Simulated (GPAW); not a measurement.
Computed results, one entry a study.

**STM contrast on MoSi2As4 monolayer**

The cell holds 7 atoms: 4 As, 2 Si and 1 Mo. Its edges and angles: a = 3.611 Å, b = 3.611 Å, c = 26.000 Å, α = 90.0°, β = 90.0°, γ = 120.0°. Vacuum lies along c.

* method: GPAW, PAW setups; slab in vacuum (and 1 further level or step)
* program: GPAW 26.7.0
* settings of one run: mode pw, cutoff 400 eV, PBE, k mesh (9, 9), fermi-dirac smearing, smearing width 0.05 eV, nbands 200, dipole on, probe 5.8 Å, height 3.5 Å, vac 8 Å, STM (-0.5, 0.5) V
* cost: 3 runs, 34 min in all on 1 thread of Arm Neoverse V2, shared host (the runs of this entry)
* notes: The images are of Tersoff-Hamann type: an s-wave tip, no tip-sample forces, heights closer than in a microscope. The layer’s cell and atoms come from the relaxation; spin-orbit coupling and temperature are left out.
* work function, both faces (Fermi level placed in the gap by the smearing): 4.59 eV
* ionisation energy from the upper face (highest filled level on the mesh): 4.97 eV
* electron affinity from the upper face (lowest empty Kohn-Sham level on the mesh): 4.21 eV
* dipole along the normal: -1.3e-4 e Å, near the numerical noise
* corrugation at -0.5 V: 0.123 Å

At -0.5 V the tip height varies by 0.12 Å over the cell. Negative sample bias images filled states, positive bias empty ones. The levels nearest the Fermi level on the mesh lie 0.757 eV apart, so the slab is gapped there: the smearing puts the Fermi level inside the gap, and from either face the ionisation energy is the work function plus 0.38 eV. Both are Kohn-Sham levels on the mesh, and semilocal gaps are too small, so the affinity tends to come out too large and the ionisation energy too small.

[Hosts, paths, dates, database ids (printed as entryN), source tags and the programs' standing remarks are cut or masked in the printed files.]
